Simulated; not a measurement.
# Simulated STM of Cr monolayer on V(100), started ferromagnetic, part 2 of 2

What would an STM show on Cr monolayer on V(100), started ferromagnetic at several biases?

Plane-wave DFT, PBE, built-in PAW (the session's first sound run).

So far. Step 2 (Relaxing the slab): The work function of the upper face is 3.72 eV.

### Step 3. Band densities for the images (continued)

Band density in the ca plane at fractional y = 0.000, with atoms of V and Cr within 0.2 Å of it.

Values in Å⁻³, 6 rows by 16 columns, each cell a mean:
```
0.00 0.01 0.05 0.07 0.02 0.09 0.11 0.01 0.12 0.06 0.00 0.00 0.00 0.00 0.00 0.00
0.01 0.02 0.02 0.02 0.03 0.03 0.03 0.02 0.02 0.01 0.00 0.00 0.00 0.00 0.00 0.00
0.03 0.22 0.06 0.01 0.16 0.02 0.02 0.16 0.03 0.01 0.00 0.00 0.00 0.00 0.00 0.00
0.02 0.14 0.04 0.01 0.11 0.02 0.02 0.11 0.03 0.01 0.00 0.00 0.00 0.00 0.00 0.00
0.01 0.01 0.02 0.02 0.02 0.03 0.03 0.01 0.02 0.02 0.00 0.00 0.00 0.00 0.00 0.00
0.00 0.01 0.06 0.09 0.01 0.11 0.14 0.01 0.18 0.08 0.00 0.00 0.00 0.00 0.00 0.00
```
Columns run along c (16.0 Å, from fractional 0.29 to 0.94 of the cell), rows up along a (4.3 Å). Atoms in or near the plane, at fractional coordinates: V at (0.35, 0.50), V at (0.41, 0.00), V at (0.47, 0.50), V at (0.53, 0.00), V at (0.59, 0.50), Cr at (0.64, 0.00).

Band density in the ca plane at fractional y = 0.000, with atoms of V and Cr within 0.2 Å of it.

Values in units of 1e-1 Å⁻³, 6 rows by 16 columns, each cell a mean:
```
0.2 0.4 2.5 3.7 0.7 3.0 3.7 0.5 6.0 2.8 0.1 0.0 0.0 0.0 0.0 0.0
0.3 1.1 0.9 1.0 1.5 1.0 0.9 1.0 1.1 0.5 0.1 0.0 0.0 0.0 0.0 0.0
0.9 8.6 2.1 0.8 8.1 1.1 0.7 6.6 1.1 0.3 0.1 0.0 0.0 0.0 0.0 0.0
0.7 5.7 1.6 0.8 5.8 1.1 0.8 4.6 1.1 0.3 0.1 0.0 0.0 0.0 0.0 0.0
0.2 0.7 1.0 1.3 1.1 1.2 1.1 0.7 1.5 0.7 0.1 0.0 0.0 0.0 0.0 0.0
0.2 0.3 3.1 5.0 0.6 3.9 5.0 0.5 8.8 3.9 0.1 0.0 0.0 0.0 0.0 0.0
```
Columns run along c (16.0 Å, from fractional 0.29 to 0.94 of the cell), rows up along a (4.3 Å). Atoms in or near the plane, at fractional coordinates: V at (0.35, 0.50), V at (0.41, 0.00), V at (0.47, 0.50), V at (0.53, 0.00), V at (0.59, 0.50), Cr at (0.64, 0.00).

By hand: a state at energy E under a flat barrier decays with κ = 0.512 √(barrier in eV) Å⁻¹. For the window at +0.3 V the mean barrier is 3.72 − (+0.15) = 3.57 eV, so κ = 0.97 Å⁻¹ for states at the zone centre; the fit gives 0.95 Å⁻¹. The two agree.

Over the biases and setpoints the corrugation runs from 0.0020 to 0.20 Å.

### Step 4. Varying the input

A run with a changed input: it repeats the earlier run that gave the images with kpoints.mp_grid.grid from [14, 14, 1] to [4, 4, 1]; its output block differs too.

Contents of input.yaml:

```yaml
crystal:
  lattice:
    - [4.2709249584, 0.0, 0.0]
    - [0.0, 4.2709249584, 0.0]
    - [0.0, 0.0, 24.4670980392]
  atoms:
    - { symbol: V, position: [0.0, 0.5, 0.347405319] }
    - { symbol: V, position: [0.5, 0.0, 0.347405319] }
    - { symbol: V, position: [0.0, 0.0, 0.4091208522] }
    - { symbol: V, position: [0.5, 0.5, 0.4091208522] }
    - { symbol: V, position: [0.0, 0.5, 0.467828614] }
    - { symbol: V, position: [0.5, 0.0, 0.467828614] }
    - { symbol: V, position: [0.0, 0.0, 0.5295937279] }
    - { symbol: V, position: [0.5, 0.5, 0.5295937279] }
    - { symbol: V, position: [0.0, 0.5, 0.5917726428] }
    - { symbol: V, position: [0.5, 0.0, 0.5917726428] }
    - { symbol: Cr, position: [0.0, 0.0, 0.6440301779], spin: 3.0 }
    - { symbol: Cr, position: [0.5, 0.5, 0.6440301779], spin: 3.0 }
magnetization:
  spin_polarized: true
kpoints:
  mp_grid: { grid: [4, 4, 1] }
hamiltonian:
  xc: pbe
scf:
  occupations: { method: fermi_dirac, width: 0.05 }
  convergence: { dr2_threshold: 1.0e-09 }
  n_extra_bands: 25
efield:
  axis: 3
  dipole_correction: true
  ramp_position: 0.97
  ramp_width: 0.06
output:
  band_densities: [{ e_range: [-1.0, 0] }, { e_range: [0, 1.0] }]
  write_potential: true
  write_density: true
  volumetric_format: npy
```

Started as:

```sh
dft run input.yaml --threads 4 --pin off --max-ram 6144MiB --backend cpu --events-out ev --progress --plain --runs-dir out
```

Run time: 8 min. Hardware: 4 threads of Arm Neoverse N1, shared host; peak memory 1.9 GiB; 31 min of CPU time.

| quantity | this run | earlier run | difference |
| --- | --- | --- | --- |
| work function, upper face (eV) | 3.659 | 3.722 | -0.063 |
| work function, lower face (eV) | 3.829 | 3.844 | -0.015 |
| dipole along the normal (e·Å) | 0.01711 | 0.01233 | 0.0048 |
| total moment (μB) | 3.150 | 2.555 | 0.59 |
| decay constant at -1 V (Å⁻¹) | 1.018 | 1.017 | 1.0e-4 |
| corrugation at -1 V, setpoint from 3 Å (Å) | 0.02592 | 0.01894 | 0.0070 |
| corrugation at -1 V, setpoint from 3 Å, polarised tip (Å) | 0.05582 | 0.03077 | 0.025 |
| decay constant at +1 V (Å⁻¹) | 0.8992 | 0.9240 | -0.025 |
| corrugation at +1 V, setpoint from 3 Å (Å) | 0.1243 | 0.1463 | -0.022 |

What moves beyond 0.01 in its unit (for the dipole 0.5 % and 5e-5 e·Å, for corrugations under 0.1 Å a tenth of their size): dipole along the normal (+0.00479 e·Å), total moment (+0.595 μB), corrugation at -1 V, setpoint from 3 Å, polarised tip (+0.0251 Å), work function, upper face (-0.0627 eV) and decay constant at +1 V (-0.0248 Å⁻¹), among others.

The change shows in the results, which are not taken further.

### Step 5. A changed input

An input spoilt on purpose, to show how the run answers: it repeats the earlier run that gave the images with efield.ramp_position from 0.97 to 0.474, and scf.max_iter set to 60; its output block differs too.

input.yaml: that of step 4 with these lines changed.

```diff
@@ -21,3 +21,3 @@
 kpoints:
-  mp_grid: { grid: [4, 4, 1] }
+  mp_grid: { grid: [14, 14, 1] }
 hamiltonian:
@@ -28,2 +28,3 @@
   n_extra_bands: 25
+  max_iter: 60
 efield:
@@ -31,3 +32,3 @@
   dipole_correction: true
-  ramp_position: 0.97
+  ramp_position: 0.474
   ramp_width: 0.06
```

Elapsed: 0.57 s, on 4 threads; peak memory 1.3 GiB.

The input was rejected at the start.

The program's message: “Error: efield: ion 4 (V) at fractional coordinate 0.4678 along the field axis lies inside the sawtooth ramp with 2 of the planes that the density is read on at each end, [0.4629, 0.5451] — the ramp mu …”

The fault put into the input: the ramp among the atoms.

### Step 6. Summary of results

```
work function                                                         : 3.72 eV
filled states, sample bias -0.3 V, setpoint the mean density at 3 Å   : corrugation 0.0088 Å, too flat to name a site
filled states, sample bias -0.3 V, setpoint the mean density at 4.5 Å : corrugation 0.0085 Å, too flat to name a site
filled states, sample bias -1 V, setpoint the mean density at 3 Å     : corrugation 0.019 Å, highest over V
filled states, sample bias -1 V, setpoint the mean density at 4.5 Å   : corrugation 0.016 Å, highest over V
filled states, sample bias -2 V, setpoint the mean density at 3 Å     : corrugation 0.025 Å, highest over V
filled states, sample bias -2 V, setpoint the mean density at 4.5 Å   : corrugation 0.020 Å, highest over V
empty states, sample bias +0.3 V, setpoint the mean density at 3 Å    : corrugation 0.037 Å, highest over Cr
empty states, sample bias +0.3 V, setpoint the mean density at 4.5 Å  : corrugation 0.0020 Å, too flat to name a site
empty states, sample bias +1 V, setpoint the mean density at 3 Å      : corrugation 0.15 Å, highest over Cr
empty states, sample bias +1 V, setpoint the mean density at 4.5 Å    : corrugation 0.026 Å, highest over Cr
empty states, sample bias +2 V, setpoint the mean density at 3 Å      : corrugation 0.20 Å, highest over Cr
empty states, sample bias +2 V, setpoint the mean density at 4.5 Å    : corrugation 0.045 Å, highest over Cr
```

In words: The bright spots lie over V in the filled states and over Cr in the empty states, with corrugations from 0.0020 to 0.20 Å. Between 3 and 5 Å the density falls as exp(−2κz) with κ from 0.89 to 1.06 Å⁻¹, so the current drops by a factor of 6.0 to 8.4 per ångström. A spin-polarised tip changes the corrugation; over all biases run the largest change is from 0.15 to 0.19 Å. The Tersoff-Hamann model takes an s-wave tip and leaves out forces between tip and sample. The in-plane cell was held at the value typed in, not relaxed. The magnetic order is the one reached from the typed start; other orders were not compared.

[Logs are printed without paths, hosts, clocks, repeated set-up lines and the standing remarks that a program may print on its own settings, such as how far it seeks lower states.]

[Hosts, paths, dates, database ids (printed as entryN), source tags and the programs' standing remarks are cut or masked in the printed files.]
